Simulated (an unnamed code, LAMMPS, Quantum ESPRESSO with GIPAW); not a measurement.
# 27Al and 11B NMR of a model of aluminoborate glass

Which local units give which NMR lines? A small periodic model is made and every site computed. The system is an aluminoborate glass of 35 atoms, Al4B6Ca2Na4O19. Measured values for like units in real glasses exist for 11B in B[4]; they stand at the end.

Report form: the programs' logs are mostly left out.

### Step 1. Melt and quench

A disordered network takes many picoseconds of dynamics to form, which is cheap only with a classical potential.

3 B2O3, 2 Al2O3, 2 CaO and 2 Na2O are placed at random in a cube, melted at 2200 K and cooled at 20 K/ps under a pair potential with partial charges, then annealed from 600 K and put through a short minimisation. The parameters are a working set for making starting structures, not a validated force field for this composition.

File glass.data:

```
glass

35 atoms
5 atom types

0 7.4590 xlo xhi
0 7.4590 ylo yhi
0 7.4590 zlo zhi

Masses

1 10.810 # B
2 26.982 # Al
3 40.078 # Ca
4 22.990 # Na
5 15.999 # O

Atoms # charge

1 1 1.4175 5.0366 7.2205 0.1831
2 1 1.4175 5.0278 4.4152 2.6605
3 1 1.4175 5.5663 2.4348 2.8616
4 1 1.4175 3.2914 6.3927 0.1549
5 1 1.4175 4.5371 2.8748 4.8277
6 1 1.4175 7.1066 7.4450 7.1941
7 2 1.4175 1.8747 1.7968 4.9841
8 2 1.4175 2.9533 3.8182 4.4836
9 2 1.4175 0.3495 6.7287 1.2943
10 2 1.4175 6.6605 6.6338 2.6930
11 3 0.9450 1.6844 7.1113 6.3687
12 3 0.9450 2.6521 2.9479 7.3479
13 4 0.4725 5.9424 4.6583 5.9707
14 4 0.4725 3.0073 1.0689 3.5945
15 4 0.4725 3.1136 6.4290 4.3450
16 4 0.4725 3.4556 0.5866 0.9496
17 5 -0.9450 3.3553 0.6621 6.3388
18 5 -0.9450 6.1806 3.8083 0.2871
19 5 -0.9450 0.2939 5.1292 4.6307
20 5 -0.9450 0.9271 3.8070 0.6608
21 5 -0.9450 1.0443 1.1508 1.4118
22 5 -0.9450 4.4478 3.0030 0.3107
23 5 -0.9450 6.0535 6.4760 4.5919
24 5 -0.9450 3.3827 5.1431 5.7142
[... 8 lines left out ...]
33 5 -0.9450 4.7055 4.9291 0.1517
34 5 -0.9450 6.2885 1.9907 6.5622
35 5 -0.9450 1.2023 3.1613 3.7785
```

File in.glass:

```
units metal
atom_style charge
boundary p p p
read_data glass.data
pair_style hybrid/overlay coul/dsf 0.25 8.0 buck 7.0 pedone 4.0
pair_coeff * * coul/dsf
pair_coeff 1 1 buck 484.4 0.35 0.0 # B-B
pair_coeff 1 1 pedone 0.0 1.0 1.0 20.0 # short-range wall
pair_coeff 1 2 pedone 0.0 1.0 1.0 20.0 # short-range wall
pair_coeff 1 3 pedone 0.0 1.0 1.0 20.0 # short-range wall
pair_coeff 1 4 pedone 0.0 1.0 1.0 20.0 # short-range wall
pair_coeff 1 5 buck 206941.81 0.124 35.0018 # B-O
pair_coeff 1 5 pedone 0.0 1.0 1.0 0.3 # short-range wall
pair_coeff 2 2 pedone 0.0 1.0 1.0 20.0 # short-range wall
pair_coeff 2 3 pedone 0.0 1.0 1.0 20.0 # short-range wall
pair_coeff 2 4 pedone 0.0 1.0 1.0 20.0 # short-range wall
pair_coeff 2 5 buck 28538.42 0.172 34.5778 # Al-O
pair_coeff 2 5 pedone 0.0 1.0 1.0 0.3 # short-range wall
pair_coeff 3 3 pedone 0.0 1.0 1.0 20.0 # short-range wall
pair_coeff 3 4 pedone 0.0 1.0 1.0 20.0 # short-range wall
pair_coeff 3 5 buck 155667.7 0.178 42.2597 # Ca-O
pair_coeff 3 5 pedone 0.0 1.0 1.0 0.3 # short-range wall
pair_coeff 4 4 pedone 0.0 1.0 1.0 20.0 # short-range wall
pair_coeff 4 5 buck 120303.8 0.17 0.0 # Na-O
pair_coeff 4 5 pedone 0.0 1.0 1.0 0.3 # short-range wall
pair_coeff 5 5 buck 9022.79 0.265 85.0921 # O-O
pair_coeff 5 5 pedone 0.0 1.0 1.0 30.0 # short-range wall
neigh_modify every 1 delay 0 check yes one 4000
minimize 1e-6 1e-6 300 3000
reset_timestep 0
timestep 0.001
velocity all create 2200 136 mom yes rot yes
thermo_style custom step temp pe press vol density
thermo 5000
fix 1 all nvt temp 2200 2200 0.1
run 20000
unfix 1
timestep 0.002
thermo 3958
dump 1 all custom 9500 quench.dump id type xs ys zs
dump_modify 1 sort id
fix 2 all nvt temp 2200 300 0.1
run 47500
unfix 2
undump 1
thermo 2500
fix 3 all nvt temp 600 300 0.1
run 15000
unfix 3

minimize 1e-10 1e-8 2000 20000
write_dump all custom final.dump id type xs ys zs modify sort id
```

Run with:

```sh
> lmp -in in.glass -log none -nocite
```

### Step 2. Relaxing the model

NMR parameters follow bond lengths and angles closely, so the start is relaxed by DFT first. The cell keeps its cubic shape and may change its volume.

This step: DFT, PBE, plane-wave PAW, default files, scalar-relativistic, relaxation (unnamed code).

File input.yaml:

```yaml
crystal:
  lattice:
    - [7.459, 0.0, 0.0]
    - [0.0, 7.459, 0.0]
    - [0.0, 0.0, 7.459]
  atoms:
    - { symbol: Al, position: [0.579116, 0.37986, 0.717061] }
    - { symbol: Al, position: [0.246269, 0.085599, 0.207834] }
    - { symbol: Al, position: [0.225321, 0.52814, 0.801299] }
    - { symbol: Al, position: [0.538058, 0.256586, 0.023472] }
    - { symbol: B, position: [0.267477, 0.986321, 0.565246] }
    - { symbol: B, position: [0.315213, 0.345149, 0.477709] }
    - { symbol: B, position: [0.611963, 0.872796, 0.482963] }
    - { symbol: B, position: [0.66858, 0.393324, 0.371912] }
[... 23 atom lines left out ...]
    - { symbol: O, position: [0.26742, 0.184819, 0.577812] }
    - { symbol: O, position: [0.247147, 0.507416, 0.563003] }
    - { symbol: O, position: [0.157776, 0.916802, 0.712191] }
    - { symbol: O, position: [0.258939, 0.318183, 0.291407] }
  symmetry: { detect: false }
kpoints:
  mp_grid: { grid: [1, 1, 1] }
scf:
  occupations: { method: fermi_dirac, width: 0.05 }
hamiltonian:
  xc: pbe
output:
  forces: true
  stress: true
relax:
  f_tol: 0.04
  max_steps: 100
  escape_saddle: false
  cell: { stress_tol: 0.6, fix: [shape] }
```

Run with:

```sh
> dft run input.yaml --threads 4 --pin off --max-ram 8192MiB --backend cpu --events-out ev --progress --plain --runs-dir out
```

Run time: 59 s. Hardware: 4 threads of AMD EPYC 7R43, shared host; peak memory 0.56 GiB; 2.2 min of CPU time.

The steps of the relaxation:

```csv
step,energy less that of the first step (eV),largest force component (eV/Å),pressure (GPa),volume (Å³)
1,0.0000,2.0278,-0.96,414.99
2,-1.5975,1.1271,0.56,403.52
3,-1.9515,1.7248,0.76,399.00
4,-2.2187,0.5575,0.56,397.57
5,-2.3240,0.3398,-0.02,400.40
6,-2.4257,0.8251,-0.01,400.39
7,-2.4706,0.7504,-0.06,400.53
8,-2.5099,0.2607,0.36,400.92
9,-2.5479,0.1981,-0.05,402.00
10,-2.5577,0.2101,-0.04,402.82
11,-2.5637,0.1734,-0.05,403.07
12,-2.5686,0.1102,0.02,402.61
13,-2.5705,0.0417,0.01,402.63
14,-2.5707,0.0280,-0.01,402.71
15*,-2.5182,0.0280,-0.18,402.71
```

Relaxation steps marked * repeat the geometry before them on a plane-wave basis chosen anew for their cell, so energy and pressure can jump there.

| cell as run | before | after | change |
| --- | --- | --- | --- |
| a (Å) | 7.459 | 7.385 | -1.0 % |
| b (Å) | 7.459 | 7.385 | -1.0 % |
| c (Å) | 7.459 | 7.385 | -1.0 % |
| volume (Å³/atom) | 11.86 | 11.51 | -3.0 % |

The atoms that moved most (Å, as changes of fractional coordinates times the final cell):

```csv
atom,dx,dy,dz,length
O25,-0.269,-0.051,0.416,0.498
Al1,0.369,0.135,-0.078,0.400
O22,-0.010,0.169,0.292,0.337
O34,-0.179,-0.228,-0.150,0.327
Na16,-0.237,-0.118,0.191,0.326
O21,0.110,0.287,0.099,0.323
O26,0.246,0.124,0.097,0.292
O31,0.021,0.234,-0.170,0.290
```

Final coordinates:

```cif
data_structure
_symmetry_space_group_name_H-M 'P 1'
_symmetry_Int_Tables_number 1
_cell_length_a 7.3847
_cell_length_b 7.3847
_cell_length_c 7.3847
_cell_angle_alpha 90.000
_cell_angle_beta 90.000
_cell_angle_gamma 90.000
_cell_volume 402.71
loop_
_atom_site_label
_atom_site_type_symbol
_atom_site_fract_x
_atom_site_fract_y
_atom_site_fract_z
_atom_site_occupancy
Al1 Al 0.62903 0.39814 0.70651 1
Al2 Al 0.26253 0.07289 0.19126 1
Al3 Al 0.23816 0.54492 0.79020 1
Al4 Al 0.54969 0.26525 0.02251 1
B5 B 0.26455 0.97096 0.55462 1
B6 B 0.28640 0.32628 0.47263 1
B7 B 0.60293 0.87892 0.47520 1
B8 B 0.65854 0.36638 0.38820 1
B9 B 0.88308 0.62924 0.85708 1
B10 B 0.12199 0.87033 0.89748 1
Ca11 Ca 0.94068 0.13868 0.67127 1
Ca12 Ca 0.33805 0.64073 0.26304 1
Na13 Na 0.96224 0.31951 0.09901 1
Na14 Na 0.54844 0.87409 0.86397 1
Na15 Na 0.79012 0.92871 0.18213 1
Na16 Na 0.92928 0.69082 0.50232 1
O17 O 0.76219 0.97093 0.49649 1
O18 O 0.49906 0.34570 0.49311 1
O19 O 0.00825 0.48811 0.84816 1
O20 O 0.45217 0.92093 0.58741 1
O21 O 0.71314 0.61317 0.78638 1
O22 O 0.92966 0.79534 0.93028 1
O23 O 0.26124 0.73434 0.94924 1
O24 O 0.20800 0.91392 0.36543 1
O25 O 0.80080 0.38558 0.50608 1
O26 O 0.71513 0.22519 0.85512 1
O27 O 0.48373 0.05690 0.10749 1
O28 O 0.42297 0.40817 0.86872 1
O29 O 0.59767 0.73987 0.35147 1
O30 O 0.66559 0.37396 0.20454 1
O31 O 0.11788 0.04232 0.00038 1
O32 O 0.23159 0.17117 0.57648 1
O33 O 0.22661 0.50372 0.54683 1
O34 O 0.13350 0.88590 0.69188 1
O35 O 0.24288 0.30684 0.27535 1
```

### Step 3. Electric field gradients

Nuclei with spin above ½ feel the field gradient, which sets the width and offset of their lines. It is a ground-state property, so one SCF run gives it.

This step: DFT, PBE, plane waves, default PAW files, scalar-relativistic, field gradients, on the relaxed atoms.

File input.yaml:

```yaml
crystal:
  lattice:
    - [7.38465626, 0.0, 0.0]
    - [0.0, 7.38465626, 0.0]
    - [0.0, 0.0, 7.38465626]
  atoms:
    - { symbol: Al, position: [0.62903191, 0.39814188, 0.70651058] }
    - { symbol: Al, position: [0.26253002, 0.07288725, 0.19126413] }
[... 27 atom lines left out ...]
    - { symbol: O, position: [0.66558609, 0.37396145, 0.20453662] }
    - { symbol: O, position: [0.11788119, 0.04231973, 0.00038224] }
    - { symbol: O, position: [0.23159116, 0.17116805, 0.57647923] }
    - { symbol: O, position: [0.22661027, 0.50372488, 0.546827] }
    - { symbol: O, position: [0.13349751, 0.88590057, 0.69188312] }
    - { symbol: O, position: [0.24288321, 0.30683799, 0.27534644] }
  symmetry: { detect: false }
kpoints:
  mp_grid: { grid: [2, 2, 2] }
scf:
  occupations: { method: fixed }
hamiltonian:
  xc: pbe
  pseudopotentials: { kind: paw, frozen_core: stored }
output:
  forces: true
  stress: true
  efg:
    quadrupole_moments_barn: { Al: 0.1466, B: 0.04059, Ca: -0.0408, Na: 0.104, O: -0.02558 }
```

Run with:

```sh
> dft run input.yaml --threads 2 --pin off --max-ram 5120MiB --backend cpu --events-out ev --progress --plain --runs-dir out
```

Run time: 17 s. Hardware: 2 threads of Intel Xeon at 2.30GHz, shared host; peak memory 1 GiB.

The largest coupling is 13.5 MHz, on Al3 (Al[4]).

### Step 4. The SCF step for GIPAW

gipaw.x reads the ground state of pw.x, so the SCF is repeated there with files that carry the core reconstruction and a tight threshold. One k-point at (¼, ¼, ¼) stands for the zone, which converges faster than Γ at the same cost.

A patched development version of Quantum ESPRESSO. The PAW files were made with ld1.x from the pslibrary 1.0.0 recipes, with GIPAW reconstruction switched on.

File scf.in:

```
&control
  calculation = 'scf'
  prefix = 'x'
  outdir = './tmp/'
  pseudo_dir = './'
/
&system
  ibrav = 0
  nat = 35
  ntyp = 5
  ecutwfc = 70
  ecutrho = 420
  nbnd = 100
  nosym = .true.
/
&electrons
  conv_thr = 1.0d-09
  mixing_beta = 0.7
  electron_maxstep = 100
/
ATOMIC_SPECIES
  Al 26.982 Al.pbe-n-kjpaw_psl.1.0.0-gipaw.UPF
  B 10.810 B.pbe-n-kjpaw_psl.1.0.0-gipaw.UPF
  Ca 40.078 Ca.pbe-spn-kjpaw_psl.1.0.0-gipaw.UPF
  Na 22.990 Na.pbe-spn-kjpaw_psl.1.0.0-gipaw.UPF
  O 15.999 O.pbe-n-kjpaw_psl.1.0.0-gipaw.UPF
CELL_PARAMETERS angstrom
  7.38465626 0.00000000 0.00000000
  0.00000000 7.38465626 -0.00000000
  0.00000000 -0.00000000 7.38465626
ATOMIC_POSITIONS crystal
  Al 0.62903191 0.39814188 0.70651058
  Al 0.26253002 0.07288725 0.19126413
  Al 0.23815616 0.54492384 0.79020055
  Al 0.54968989 0.26525477 0.02251232
  B 0.26454777 0.97095874 0.55461810
  B 0.28639564 0.32628218 0.47262892
  B 0.60293350 0.87892401 0.47520068
  B 0.65853904 0.36638383 0.38819898
[... 23 atom lines left out ...]
  O 0.23159116 0.17116805 0.57647923
  O 0.22661027 0.50372488 0.54682700
  O 0.13349751 0.88590057 0.69188312
  O 0.24288321 0.30683799 0.27534644
K_POINTS crystal
  1
  0.25 0.25 0.25 1
```

Run with:

```sh
> mpirun -np 4 pw.x -in scf.in > scf.out
```

### Step 5. GIPAW: job nmr

A weak, long-wave magnetic field induces currents, and the field that they make at each nucleus is its shielding.

File nmr.in:

```
&inputgipaw
  job = 'nmr'
  prefix = 'x'
  tmp_dir = './tmp/'
  restart_mode = 'from_scratch'
  verbosity = 'low'
  q_gipaw = 0.01
  spline_ps = .true.
  conv_threshold = 1.0d-12
  use_nmr_macroscopic_shape = .true.
  pawproj(1) = .true.
  pawproj(2) = .true.
  pawproj(3) = .true.
  pawproj(4) = .true.
  pawproj(5) = .true.
/
```

Run with:

```sh
> mpirun -np 4 gipaw.x -in nmr.in > nmr.out
```

This build of gipaw.x prints that it isn't audited and that its numbers are no references by themselves.

The f-sum rule, a check on cutoff and mesh, is missed by at most 0.062 electrons on its diagonal, or 0.002 an atom. Its off-diagonal terms don't vanish on a single k-point.

### Step 6. Sites, surroundings and shifts

To read the numbers as a spectroscopist would, each atom is sorted by its first and second neighbours.

Reference lines, from the same functional and files: 27Al: δ = (560.1 − σ) / 0.902, zero at aqueous Al3+, fitted to 7 measured sites in Al2O3, Al2PO4(OH)3, Al2SiO5, AlOOH, AlPO4 and Na2Al2B2O7, with a scatter of 4.1 ppm (standard error over the points kept); 11B: δ = (94.1 − σ) / 0.982, zero at BF3·OEt2, fitted to 4 measured sites in BN, Ca(BH4)2, CaB2Si2O8 and Na2Al2B2O7, with a scatter of 0.18 ppm (standard error over the points kept); 23Na: δ = (557.0 − σ) / 1.351, zero at aqueous Na+, fitted to 4 measured sites in Na2S, NaCl, NaF and NaOH, with a scatter of 2.5 ppm (standard error over the points kept). Those crystals were relaxed in atoms and cell by the unnamed code on the PAW set used for this model (soft_2). The σ that goes into the lines is σ_iso plus the shape term of a spherical sample, 7.7 ppm here. No line is used for 43Ca: fewer than four measured compounds were at hand. NaBH4 (an ordered model of a disordered phase, 8 ppm off the line) was left out of the boron fit. Of the shifts, some of 27Al (fitted from 12.6 to 70.3 ppm) and some of 23Na (fitted from 7.17 to 49.8 ppm) lie beyond the fitted range, where the error can exceed the scatter.

The shape term of the log (7.70 ppm) is taken off the shieldings. Neighbours count within bond cut-offs, each next neighbour once, also across a shared edge; Qn counts bridges to any network cation, and angles are those at anions between two network cations; modifiers count anions within a fixed reach (Li 2.6, Na and Ca 3.0, Sr 3.2, Ba 3.4, K 3.45 Å to O), and bonds to H stay out of an anion's mean; (×n) marks like atoms. Qn is a tetrahedron with n bridging anions; a number in brackets is a coordination number. C_Q is for 27Al, 11B, 23Na, 17O and 43Ca.

| atom | surroundings | further | mean bond (Å) | bridge angle (°) | σ_iso (ppm) | span (ppm) | δ_iso (ppm) | C_Q (MHz) | η_Q |
| --- | --- | --- | --- | --- | --- | --- | --- | --- | --- |
| Al1 | Al[5] | next 2 Al, 3 B (an anion bridges three) (a shared edge) | 1.876 | 101 | 503.4 | 90.5 | 54.3 | 4.35 | 0.52 |
| Al2 | Al[4] | next 1 Al, 3 B | 1.791 | 114 | 471.5 | 34.7 | 89.7 | 5.43 | 0.96 |
| Al3 | Al[4] | next 2 Al, 3 B (an anion bridges three) | 1.813 | 115 | 488.0 | 33.7 | 71.4 | 13.46 | 0.35 |
| Al4 | Al[4] | next 3 Al, 1 B (an anion bridges three) (a shared edge) | 1.772 | 113 | 478.4 | 58.3 | 82.0 | -9.22 | 0.54 |
| B5 | B[4] | next 1 Al, 3 B | 1.504 | 130 | 85.8 | 7.7 | 0.6 | -0.28 | 0.69 |
| B6 | B[4] | next 3 Al, 2 B (an anion bridges three) | 1.502 | 122 | 84.1 | 15.6 | 2.3 | 1.08 | 0.42 |
| B7 | B[3] | next 1 B | 1.388 | 135 | 66.6 | 33.7 | 20.2 | 2.49 | 0.39 |
| B8 | B[3] | next 2 Al, 1 B (an anion bridges three) (a shared edge) | 1.383 | 112 | 69.6 | 40.6 | 17.1 | 2.40 | 0.47 |
| B9 | B[3] | next 2 Al, 1 B | 1.381 | 119 | 66.1 | 12.6 | 20.7 | 2.54 | 0.16 |
| B10 | B[4] | next 2 Al, 2 B | 1.509 | 121 | 83.1 | 12.9 | 3.3 | -0.52 | 0.62 |
| Ca11 | Ca[7] | - | 2.471 | - | 1061 | 151 | - | 5.17 | 0.56 |
| Ca12 | Ca[5] | - | 2.406 | - | 1059 | 144 | - | 2.53 | 0.99 |
| Na13 | Na[5] | - | 2.436 | - | 534.9 | 27.7 | 10.6 | 2.79 | 0.29 |
| Na14 | Na[6] | - | 2.511 | - | 529.8 | 39.2 | 14.4 | -3.42 | 0.60 |
| Na15 | Na[5] | - | 2.490 | - | 538.9 | 41.6 | 7.7 | -4.87 | 0.27 |
| Na16 | Na[7] | - | 2.602 | - | 547.3 | 21.2 | 1.5 | 4.77 | 0.44 |
| O17 | non-bridging B-O | near 1 Ca, 2 Na | 1.367 | - | 107.1 | - | - | 4.05 | 0.55 |
| O18 | O on 3 (AlBB) | - | 1.629 | - | 125.2 | - | - | -4.51 | 0.91 |
| O19 | bridging Al-O-B | near 1 Ca, 1 Na | 1.598 | 118 | 163.4 | - | - | 4.57 | 0.92 |
| O20 | bridging B-O-B | near 1 Na | 1.438 | 135 | 167.1 | - | - | -6.93 | 0.63 |
| O21 | bridging Al-O-B | near 2 Na | 1.584 | 121 | 152.4 | - | - | -3.92 | 0.64 |
| O22 | bridging B-O-B | near 2 Na | 1.464 | 119 | 134.7 | - | - | -4.80 | 0.84 |
| O23 | bridging Al-O-B | near 1 Ca, 1 Na | 1.661 | 107 | 144.7 | - | - | -3.98 | 0.90 |
| O24 | bridging Al-O-B | near 1 Ca, 1 Na | 1.653 | 115 | 149.0 | - | - | -4.32 | 0.70 |
| O25 | bridging Al-O-B | near 1 Ca, 1 Na | 1.662 | 89 | 135.7 | - | - | -2.84 | 0.36 |
| O26 | bridging Al-O-Al | near 1 Ca, 2 Na | 1.781 | 94 | 166.1 | - | - | -1.89 | 0.87 |
| O27 | bridging Al-O-Al | near 2 Na | 1.741 | 109 | 207.4 | - | - | 2.50 | 0.16 |
| O28 | O on 3 (AlAlAl) | - | 1.848 | - | 201.3 | - | - | 3.90 | 0.48 |
| O29 | non-bridging B-O | near 1 Ca, 2 Na | 1.375 | - | 53.0 | - | - | 3.48 | 0.75 |
| O30 | bridging Al-O-B | near 1 Na | 1.571 | 136 | 194.9 | - | - | -4.38 | 0.39 |
| O31 | bridging Al-O-B | near 1 Ca, 2 Na | 1.632 | 120 | 212.8 | - | - | -5.22 | 0.57 |
| O32 | bridging B-O-B | near 1 Ca | 1.472 | 133 | 133.5 | - | - | -6.67 | 0.48 |
| O33 | bridging Al-O-B | near 1 Ca, 1 Na | 1.656 | 120 | 157.4 | - | - | -5.12 | 0.68 |
| O34 | bridging B-O-B | near 1 Ca, 1 Na | 1.530 | 136 | 131.2 | - | - | -6.68 | 0.32 |
| O35 | bridging Al-O-B | near 1 Ca, 1 Na | 1.670 | 114 | 186.0 | - | - | -4.39 | 0.54 |

Gathered by surroundings (P_Q = |C_Q| (1 + η²/3)^½):

```csv
nucleus,surroundings,atoms,scale,mean (ppm),range (ppm),mean P_Q (MHz)
27Al,Al[4],3,δ_iso,81.1,71.4 to 89.7,9.87
27Al,Al[5],1,δ_iso,54.3,-,4.54
11B,B[3],3,δ_iso,19.3,17.1 to 20.7,2.53
11B,B[4],3,δ_iso,2.1,0.6 to 3.3,0.65
23Na,Na[6],1,δ_iso,14.4,-,3.62
23Na,Na[5],2,δ_iso,9.2,7.7 to 10.6,3.88
23Na,Na[7],1,δ_iso,1.5,-,4.92
17O,non-bridging B-O,2,σ_iso,80.1,53.0 to 107.1,4.02
17O,O on 3 (AlBB),1,σ_iso,125.2,-,5.09
17O,bridging B-O-B,4,σ_iso,141.6,131.2 to 167.1,6.60
17O,bridging Al-O-B,9,σ_iso,166.3,135.7 to 212.8,4.61
17O,bridging Al-O-Al,2,σ_iso,186.7,166.1 to 207.4,2.31
17O,O on 3 (AlAlAl),1,σ_iso,201.3,-,4.05
43Ca,Ca[5],1,σ_iso,1059,-,2.92
43Ca,Ca[7],1,σ_iso,1061,-,5.43
```

[end of part 1 of 2]

[Logs are printed without paths, hosts, clocks, repeated set-up lines and the standing remarks that a program may print on its own settings, such as how far it seeks lower states.]

[Hosts, paths, dates, database ids (printed as entryN), source tags and the programs' standing remarks are cut or masked in the printed files.]

[Where a shifted k mesh is named, it is that of the shielding runs; field gradients and relaxations by the unnamed code can have run on the unshifted mesh.]

[This study's Quantum ESPRESSO runs used a patched development version (8.0dev).]
